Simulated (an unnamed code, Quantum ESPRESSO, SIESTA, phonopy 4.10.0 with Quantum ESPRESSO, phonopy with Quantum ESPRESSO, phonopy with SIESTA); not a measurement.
# LiSc (Pm-3m): phonons from several programs

Aim: the phonons of LiSc (Pm-3m) from the forces of several programs and bases.

Method: DFT PBE, plane waves, GBRV ultrasoft pseudopotentials (first level), in Quantum ESPRESSO 7.5.

The structure was built from a prototype and need not be the compound's stable phase.

## (1) Set-up

It takes space group Pm-3m (No. 221, cubic). The conventional cell has a = 3.522 Å, b = 3.522 Å, c = 3.522 Å, α = 90.00°, β = 90.00°, γ = 90.00°. Nearest to Li lie 8 Sc at 3.05 Å. Nearest to Sc lie 8 Li at 3.05 Å. Farther neighbours are not listed.

Coordinates:

```cif
data_structure
_symmetry_space_group_name_H-M 'Pm-3m'
_symmetry_Int_Tables_number 221
_cell_length_a 3.5223
_cell_length_b 3.5223
_cell_length_c 3.5223
_cell_angle_alpha 90.000
_cell_angle_beta 90.000
_cell_angle_gamma 90.000
_cell_volume 43.70
loop_
_atom_site_label
_atom_site_type_symbol
_atom_site_symmetry_multiplicity
_atom_site_Wyckoff_symbol
_atom_site_fract_x
_atom_site_fract_y
_atom_site_fract_z
_atom_site_occupancy
Li1 Li 1 a 0.00000 0.00000 0.00000 1
Sc1 Sc 1 b 0.50000 0.50000 0.50000 1
```

## (2) A probe with smearing

A cheap run with smearing and empty bands tells whether the crystal has a gap, which sets the smearing width and the k meshes later on.

This step: DFT PBE, scalar-relativistic, plane waves, PAW; PAW set soft_1 (unnamed code).

input.yaml reads:

```yaml
crystal:
  lattice:
    - [3.52230651, 0.0, 0.0]
    - [0.0, 3.52230651, 0.0]
    - [0.0, 0.0, 3.52230651]
  atoms:
    - { symbol: Li, position: [0.0, 0.0, 0.0] }
    - { symbol: Sc, position: [0.5, 0.5, 0.5] }
kpoints:
  mp_grid: { grid: [6, 6, 6] }
hamiltonian:
  xc: pbe
  pseudopotentials: { kind: paw, paw: { folder: soft_1 } }
scf:
  occupations: { method: gaussian, width: 0.1 }
output:
  forces: true
  stress: true
  eigenvalues: true
```

The run is started by

```console
dft run input.yaml --threads 4 --pin off --max-ram 9216MiB --backend cpu --events-out ev --progress --plain --runs-dir out
```

Numbers of over 12 decimals in the logs are rounded to 6 here.

Output:

```text
Engine: dft, aarch64-unknown-linux-gnu
Pseudopotentials: kind: paw
Pseudopotential: Li, paw, valence charge 3, recommended cutoff 420 eV (normal), soft_1/Li.paw
Pseudopotential: Sc, paw, valence charge 11, recommended cutoff 420 eV (normal), soft_1/Sc.paw
Functional definition: PBE
  parameter kappa = 0.804
  parameter beta = 0.066725
  exchange = pbe_x(kappa = kappa, mu = beta*pi^2/3)
  correlation = pbe_c(beta = beta)
Crystal: 2 atoms, lattice volume = 43.700 Å³
Basis set: ecut = 420 eV, 847 PW (Γ), exchange–correlation on 48×48×48 points (8 copies of the dense FFT grid, shifted against one another)
Bands: 11, of which v1, the nominal top of the filled ones, is band 7 counted from 1 (6 counted from 0)
Symmetry: 48 space group operations
Space group: Pm-3m (ITA 221), of the structure as read, at distance tolerance 3.5e-5 Å
k-points: 20 of 216
Non-local potential: Li, projectors of the file, l = 0: 3, l = 1: 2, l = 2: 1
[...]
E_aug_tail   = 0.000306  (compensation charges beyond the density's cutoff)
  E_ewald      = -862.138386
  E_smearing   = -0.014985  (= −TS)
  E_closure    = -0.000000  (closes the sum)
  Σ components = -2340.072295   (vs F -2340.072295, Δ=0.00e0)
--- Forces (eV/Å), atoms counted from 1 ---
  atom   1  Li    -0.00000000    -0.00000000    -0.00000000
  atom   2  Sc     0.00000000    -0.00000000     0.00000000
  max |Σ_I F_I| component: 2.20e-29 eV/Å
--- Stress (GPa, compression-positive) ---
       -1.079281       0.000000       0.000000
        0.000000      -1.079281       0.000000
        0.000000       0.000000      -1.079281
  P = ⅓ Tr σ = -1.0793 GPa (-10.793 kbar)
--- Band table (eV; the first three rows and the last of 20) ---
  k-point 0: bands = [... 3 lower, -22.9848, -22.9848, 1.1297, 5.6478, 5.6478, 8.0322, 8.0322, 8.0322]
  k-point 1: bands = [... 3 lower, -22.9827, -22.9827, 1.4520, 5.6164, 5.7480, 7.6931, 7.6931, 8.0545]
  k-point 2: bands = [... 3 lower, -22.9786, -22.9786, 2.3108, 5.1921, 5.9636, 7.1842, 7.1842, 8.0997]
  k-point 19: bands = [... 3 lower, -23.0596, -23.0596, 4.9616, 4.9616, 4.9616, 8.6687, 8.6687, 9.7677]
[key lines of the parts left out:]
SCF converged after 7 iterations
Free energy (F): -2340.072295 eV
Fermi energy:    5.625881 eV
```

Wall time 0.32 s (4 threads of Arm Neoverse V2, shared host); peak memory 0.28 GiB; 0.84 s of CPU time.

Worked out from the results:

| Property | Result |
| --- | --- |
| pressure | -1.079 GPa |
| volume per atom | 21.85 Å³ |
| gap on the k-mesh | 0 eV |

No gap opens on this mesh, so smearing is kept; the start stands at -1.1 GPa.

## (3) The level's own cell, Quantum ESPRESSO PBE

A level has its own equilibrium cell, which is sought here; levels that aren't relaxed below take the first one's cell. Plane waves with GBRV ultrasoft potentials: the basis doesn't move with the atoms and converges with the cutoff.

This step: DFT PBE, plane waves, GBRV ultrasoft pseudopotentials (Quantum ESPRESSO 7.5).

relax.py reads:

```python
import os
import numpy as np
from ase.io import read, write
from ase.calculators.espresso import Espresso, EspressoProfile
from ase.constraints import FixSymmetry
from ase.optimize import BFGS
from ase.filters import FrechetCellFilter

def calculator(label):
    return Espresso(profile=EspressoProfile(command='mpirun -n 4 pw.x -nk 4', pseudo_dir=os.path.abspath('pseudo')), directory=label,
                    pseudopotentials={'Li': 'Li.upf', 'Sc': 'Sc.upf'}, kpts=(12, 12, 12),
                    input_data=dict(ecutwfc=61.0, ecutrho=366.0, occupations='smearing', smearing='fd', degauss=0.00735, conv_thr=1e-10,
                                    mixing_beta=0.7, electron_maxstep=200, tprnfor=True, tstress=True))

atoms = read('POSCAR')
atoms.set_constraint(FixSymmetry(atoms, symprec=1e-3))
atoms.calc = calculator('relax')
opt = BFGS(FrechetCellFilter(atoms), trajectory='relax.traj')
if not opt.run(fmax=0.002, steps=80):
    raise RuntimeError('relaxation not converged')
print('cell', atoms.cell.cellpar().round(4), 'volume per atom', round(atoms.get_volume() / len(atoms), 4))
```

POSCAR reads:

```
Li Sc
 1.0000000000000000
     3.5223065099999999    0.0000000000000000    0.0000000000000000
     0.0000000000000000    3.5223065099999999    0.0000000000000000
     0.0000000000000000    0.0000000000000000    3.5223065099999999
 Li  Sc 
   1   1
Direct
  0.0000000000000000  0.0000000000000000  0.0000000000000000
  0.5000000000000000  0.5000000000000000  0.5000000000000000
```

The run is started by

```console
python relax.py
```

Output:

```text
[clock times left out]
Step          Energy          fmax
BFGS:    0    -1479.876739        0.133872
BFGS:    1    -1479.877453        0.120806
BFGS:    2    -1479.880494        0.002123
BFGS:    3    -1479.880497        0.000136
cell [ 3.4885  3.4885  3.4885 90.     90.     90.    ] volume per atom 21.2269
```

The steps of the relaxation:

```
step  energy less that of the first step (eV)  volume (Å³)
   1                                   0.0000        43.70
   2                                  -0.0007        43.57
   3                                  -0.0038        42.43
   4                                  -0.0038        42.45
```

```
conventional cell, symmetrised  before  after  change
                         a (Å)   3.522  3.488  -1.0 %
                         b (Å)   3.522  3.488  -1.0 %
                         c (Å)   3.522  3.488  -1.0 %
              volume (Å³/atom)   21.85  21.23  -2.9 %
```

The relaxed structure:

```
Li Sc
1.0
     3.48850    0.00000    0.00000
     0.00000    3.48850    0.00000
     0.00000    0.00000    3.48850
Li Sc
1 1
Direct
  0.00000 0.00000 0.00000
  0.50000 0.50000 0.50000
```

Worked out from the results:

* volume per atom: 21.23 Å³

The cutoff is raised for this step, since the stress converges more slowly than the forces and a low one would shrink the cell.

## (4) Forces on displaced supercells, Quantum ESPRESSO PBE (own cell)

Moving one atom of a 2×2×2 supercell by 0.02 Å and reading all forces gives a row of force constants; symmetry keeps the number of cells small.

forces.py reads:

```python
import os
import numpy as np
from ase.io import read, write
from ase.calculators.espresso import Espresso, EspressoProfile
from glob import glob

def calculator(label):
    return Espresso(profile=EspressoProfile(command='mpirun -n 4 pw.x -nk 4', pseudo_dir=os.path.abspath('pseudo')), directory=label,
                    pseudopotentials={'Li': 'Li.upf', 'Sc': 'Sc.upf'}, kpts=(5, 5, 5),
                    input_data=dict(ecutwfc=45.0, ecutrho=270.0, occupations='smearing', smearing='fd', degauss=0.00735, conv_thr=1e-10,
                                    mixing_beta=0.7, electron_maxstep=200, tprnfor=True, tstress=False))

forces = []
for name in sorted(glob('POSCAR-*')):
    atoms = read(name, format='vasp')
    atoms.calc = calculator(name.replace('POSCAR', 'disp'))
    forces.append(atoms.get_forces())
    print(name, 'energy', round(atoms.get_potential_energy(), 6), 'eV  largest force', round(float(abs(forces[-1]).max()), 5), 'eV/A', flush=True)
np.save('forces.npy', np.array(forces))
```

POSCAR reads:

```
Li Sc
 1.0000000000000000
     3.4884989000000002    0.0000000000000000    0.0000000000000000
     0.0000000000000000    3.4884989000000002    0.0000000000000000
     0.0000000000000000    0.0000000000000000    3.4884989000000002
 Li  Sc 
   1   1
Direct
  0.0000000000000000  0.0000000000000000  0.0000000000000000
  0.5000000000000000  0.5000000000000000  0.5000000000000000
```

displace.py reads:

```python
import phonopy
from phonopy.interface.calculator import read_crystal_structure, write_supercells_with_displacements

cell, info = read_crystal_structure('POSCAR', interface_mode='vasp')
ph = phonopy.Phonopy(cell, supercell_matrix=[2, 2, 2], primitive_matrix='P')
ph.generate_displacements(distance=0.02)
write_supercells_with_displacements('vasp', ph.supercell, ph.supercells_with_displacements)
ph.save('phonopy_disp.yaml')
print(len(ph.supercells_with_displacements), 'displaced supercells of', len(ph.supercell), 'atoms')
```

The run is started by

```console
python displace.py
python forces.py
```

Output:

```text
POSCAR-001 energy -11839.030694 eV  largest force 0.05185 eV/A
POSCAR-002 energy -11839.030653 eV  largest force 0.05599 eV/A
```

The largest force components lie between 0.052 and 0.056 eV/Å. The forces are taken at 45 Ry, well under the cutoff of the relaxation, so they carry a larger basis error.

## (5) Force constants by phonopy, Quantum ESPRESSO PBE (own cell)

Forces over shifts give the constants, symmetry fills in the rest, and the drift of the forces is removed so that the acoustic modes vanish at Γ. Only wavevectors that fit the supercell are exact.

phonons.py reads:

```python
import numpy as np
import phonopy

ph = phonopy.load('phonopy_disp.yaml', produce_fc=False, is_nac=False)
f = np.load('forces.npy')
ph.forces = f - f.mean(axis=1, keepdims=True)
ph.produce_force_constants()
ph.symmetrize_force_constants()
ph.run_mesh([2, 2, 2], is_gamma_center=True)
for q, w, x in zip(ph.mesh.qpoints, ph.mesh.weights, ph.mesh.frequencies):
    print('q', np.round(q, 4), 'weight', w, 'THz', np.round(x, 3))
ph.run_mesh([15, 15, 15], is_gamma_center=True)
ph.run_thermal_properties(temperatures=[100, 300], cutoff_frequency=0.05)
for t, F, S, C in zip(*ph.thermal_properties.thermal_properties):
    print(f'T {t:.0f} K  F {F:.3f} kJ/mol  S {S:.3f} J/K/mol  Cv {C:.3f} J/K/mol')
```

The run is started by

```console
python phonons.py
```

Output:

```text
q [0. 0. 0.] weight 1 THz [-0.    -0.     0.    10.655 10.655 10.655]
q [-0.5  0.   0. ] weight 3 THz [ 3.374  3.704  3.704  9.198 10.156 10.156]
q [-0.5 -0.5  0. ] weight 3 THz [ 2.792  2.794  2.794  9.037  9.037 10.738]
q [-0.5 -0.5 -0.5] weight 1 THz [5.447 5.447 5.447 8.781 8.781 8.781]
T 100 K  F 7.130 kJ/mol  S 18.253 J/K/mol  Cv 25.437 J/K/mol
T 300 K  F -0.902 kJ/mol  S 58.352 J/K/mol  Cv 44.790 J/K/mol
```

Numbers from this step:

- share of modes beyond 3i cm⁻¹ on the dense interpolated mesh: 0
- mean frequency: 217.4 cm⁻¹
- Debye temperature (second moment): 452 K
- logarithmic mean frequency: 185.6 cm⁻¹
- lowest frequency on the path: 0 cm⁻¹
- highest optical zone-centre mode (no LO-TO term): 355.4 cm⁻¹
- lowest optical zone-centre mode: 355.4 cm⁻¹
- lowest mode on the q mesh (acoustic ones at the zone centre apart): 93.12 cm⁻¹
- zero-point energy per atom: 40.42 meV
- heat capacity at 300 K: 22.40 J/(mol atoms K)
- vibrational entropy at 300 K: 29.19 J/(mol atoms K)

No LO-TO term; unit eigenvectors of the mass-weighted matrix. Modes at Γ, with each element's share of the kinetic energy:

```
mode  frequency (cm⁻¹)  symmetry  Li %  Sc %
   1               0.0       T1u    13    87
   2               0.0       T1u    13    87
   3               0.0       T1u    13    87
   4             355.4       T1u    87    13
   5             355.4       T1u    87    13
   6             355.4       T1u    87    13
```

Displacements in mode 4 (355.4 cm⁻¹), the largest set to 1:
```
Li1  0.00  0.00  1.00
Sc2  0.00  0.00 -0.15
```

Frequencies (cm⁻¹) at each irreducible wavevector; negative means imaginary. Frequencies by wavevector:

```
 q (fractions)  star  mode 1  mode 2  mode 3  mode 4  mode 5  mode 6
         0 0 0     1       0       0       0   355.4   355.4   355.4
      -0.5 0 0     3   112.5   123.5   123.5   306.8   338.8   338.8
   -0.5 -0.5 0     3   93.12   93.21   93.21   301.4   301.4   358.2
-0.5 -0.5 -0.5     1   181.7   181.7   181.7   292.9   292.9   292.9
```

Phonopy, no LO-TO term. Phonon branches along the path, in cm⁻¹:

```
    point  branch 1  branch 2  branch 3  branch 4  branch 5  branch 6
        Γ         0         0         0       355       355       355
  halfway        72        85        85       334       348       348
        X       112       124       124       307       339       339
  halfway       106       109       110       304       320       349
        M        93        93        93       302       302       358
  halfway        60        98       120       318       335       348
        Γ         0         0         0       355       355       355
  halfway       103       103       130       319       328       328
        R       182       182       182       293       293       293
  halfway       119       128       136       301       321       326
        X       112       124       124       307       339       339
jump to R       182       182       182       293       293       293
  halfway       142       142       144       298       298       327
        M        93        93        93       302       302       358
```

The phonon branches as a text plot (rows in cm⁻¹):

```
    351 |*****     *******************                         **
    336 |   * *****          **      ****            *****    *
    321 |    **    **      ***         ***         ***      **
    306 |      **************             ****  ********** *  ***
    291 |                                   *******       ****
    276 |
    261 |
    246 |
    231 |
    216 |
    201 |
    187 |                                      *          *
    172 |                                   *** **         *
    157 |                                  *     **         *
    142 |                                 *       ***        *
    127 |      ****        **          ***         *******    *
    112 |     *******    **  *        *             ******
     97 |    **     ***********      *  *                      **
     82 |   **           ***  *        *
     67 |   *               *  *    * *
     52 |  *                 *  *    *
     37 | *                   ***  **
     22 |**                     ** *
      7 |*                       **
         Γ      X      M          Γ            R        X|R     M
```

Phonopy on the run's constants, 17x17x17 mesh, Gaussian sigma 2.8 cm-1. Phonon density of states against wavenumber; read off at these points; values in 1/cm⁻¹/cell:

```
wavenumber (cm⁻¹)       Li       Sc
            -10.0        0        0
              0.0   1.0e-5   7.8e-5
             10.0   1.3e-5   9.7e-5
             20.0   6.6e-5   4.7e-4
             30.0   2.6e-4  0.00182
             40.0   3.1e-4  0.00228
             50.0   4.6e-4  0.00361
             60.0   7.3e-4  0.00617
             70.0  0.00111   0.0103
             80.0  0.00130   0.0137
             90.0  0.00172   0.0206
            100.0  0.00222   0.0411
            110.0  0.00196   0.0571
            120.0  0.00140   0.0694
            122.0  0.00126   0.0699
            130.0   7.4e-4   0.0316
            140.0   4.7e-4   0.0151
            150.0   3.2e-4  0.00956
            160.0   1.5e-4  0.00603
            170.0   5.7e-5  0.00386
            180.0   2.5e-6  0.00122
            190.0        0   1.7e-6
            200.0        0        0
            210.0        0        0
            220.0        0        0
            230.0        0        0
            240.0        0        0
            250.0        0        0
            260.0        0        0
            270.0        0        0
            280.0        0        0
            290.0  0.00131   3.0e-5
            300.0   0.0522  0.00303
            305.3   0.0707  0.00323
            310.0   0.0520  0.00201
            320.0   0.0374  0.00159
            330.0   0.0405  0.00177
            340.0   0.0601  0.00242
            344.4   0.0630  0.00291
            350.0   0.0426  0.00241
            360.0  0.00211   6.6e-5
            370.0        0        0
```

Harmonic thermodynamic functions per atom, summed by phonopy over a mesh off the zone centre; melting is ignored. Thermodynamic functions:

```
T (K)  F_vib (meV/atom)  S (J/mol-atom/K)  C_V (J/mol-atom/K)
    0             40.42                 0                   0
   50             40.01             2.779               5.972
  100             36.94             9.138               12.72
  200             21.29             20.57               19.88
  300             -4.71             29.19                22.4
  400            -38.53              35.8               23.45
  500            -78.46             41.09               23.96
  600            -123.4             45.49               24.25
  700            -172.5             49.24               24.43
  800            -225.3             52.51               24.55
  900            -281.2             55.41               24.63
 1000            -340.1             58.01               24.69
```

The lowest mode on the 2×2×2 mesh, acoustic ones at Γ apart, lies at 93 cm⁻¹.

## (6) Relaxing the cell, SIESTA PBE DZ

A level has its own equilibrium cell, which is sought here; levels that aren't relaxed below take the first one's cell. Strictly confined atomic orbitals (DZ) keep the basis small; forces then carry an error of the basis and a ripple from the real-space grid.

This step: DFT PBE, numerical atomic orbitals (DZ), PseudoDojo norm-conserving pseudopotentials converted to PSML (SIESTA 5.4.2).

relax.py reads:

```python
import os
import numpy as np
from ase.io import read, write
from ase.units import Rydberg
from ase.calculators.siesta import Siesta
from ase.calculators.siesta.parameters import Species
from ase.constraints import FixSymmetry
from ase.optimize import BFGS
from ase.filters import FrechetCellFilter

def calculator(label):
    return Siesta(label='siesta', directory=label, command='mpirun -n 4 siesta < PREFIX.fdf > PREFIX.out', xc='PBE', basis_set='DZ',
                  energy_shift=0.005 * Rydberg, mesh_cutoff=800 * Rydberg, spin='non-polarized', pseudo_path=os.path.abspath('pseudo'), symlink_pseudos=True,
                  species=[Species(symbol=e, basis_set='DZ', pseudopotential=e + '.psml') for e in ['Li', 'Sc']],
                  fdf_arguments={'kgrid.MonkhorstPack': ['12 0 0 0.0', '0 12 0 0.0', '0 0 12 0.0'], 'SCF.DM.Tolerance': 1e-6, 'MaxSCFIterations': 200, 'SCF.MustConverge': True,
                                 'ElectronicTemperature': '0.1 eV', 'SCF.Mixer.Weight': 0.2, 'SCF.Mixer.History': 8, 'Diag.ParallelOverK': True, 'PAO.Polarization.NonPerturbative': True,
                                 'Grid.CellSampling': ['0.5 0.5 0.0', '0.5 0.0 0.5', '0.0 0.5 0.5']})

atoms = read('POSCAR')
atoms.set_constraint(FixSymmetry(atoms, symprec=1e-3))
atoms.calc = calculator('relax')
opt = BFGS(FrechetCellFilter(atoms), trajectory='relax.traj')
if not opt.run(fmax=0.002, steps=80):
    raise RuntimeError('relaxation not converged')
print('cell', atoms.cell.cellpar().round(4), 'volume per atom', round(atoms.get_volume() / len(atoms), 4))
```

POSCAR is that of step 4.

The run is started by

```console
python relax.py
```

Output:

```text
[clock times left out]
Step          Energy          fmax
BFGS:    0    -1511.244040        0.054140
BFGS:    1    -1511.244161        0.050061
BFGS:    2    -1511.244863        0.001601
cell [ 3.4706  3.4706  3.4706 90.     90.     90.    ] volume per atom 20.9025
```

The steps of the relaxation:

```
step  energy less that of the first step (eV)  volume (Å³)
   1                                   0.0000        42.45
   2                                  -0.0001        42.40
   3                                  -0.0008        41.80
```

```
conventional cell, symmetrised  before  after  change
                         a (Å)   3.488  3.471  -0.5 %
                         b (Å)   3.488  3.471  -0.5 %
                         c (Å)   3.488  3.471  -0.5 %
              volume (Å³/atom)   21.23  20.90  -1.5 %
```

Final coordinates:

```
Li Sc
1.0
     3.47064    0.00000    0.00000
     0.00000    3.47064    0.00000
     0.00000    0.00000    3.47064
Li Sc
1 1
Direct
  0.00000 0.00000 0.00000
  0.50000 0.50000 0.50000
```

Worked out from the results:

```yaml
volume_per_atom: 20.90 Å³
```

Its volume is 1.5 % below that of the first level.

(Part 1 of 3 ends here.)

[Host names and launcher messages were left out of these logs when they were recorded.]

[Logs are printed without paths, hosts, clocks, repeated set-up lines and the standing remarks that a program may print on its own settings, such as how far it seeks lower states.]

[Hosts, paths, dates, database ids (printed as entryN), source tags and the programs' standing remarks are cut or masked in the printed files.]
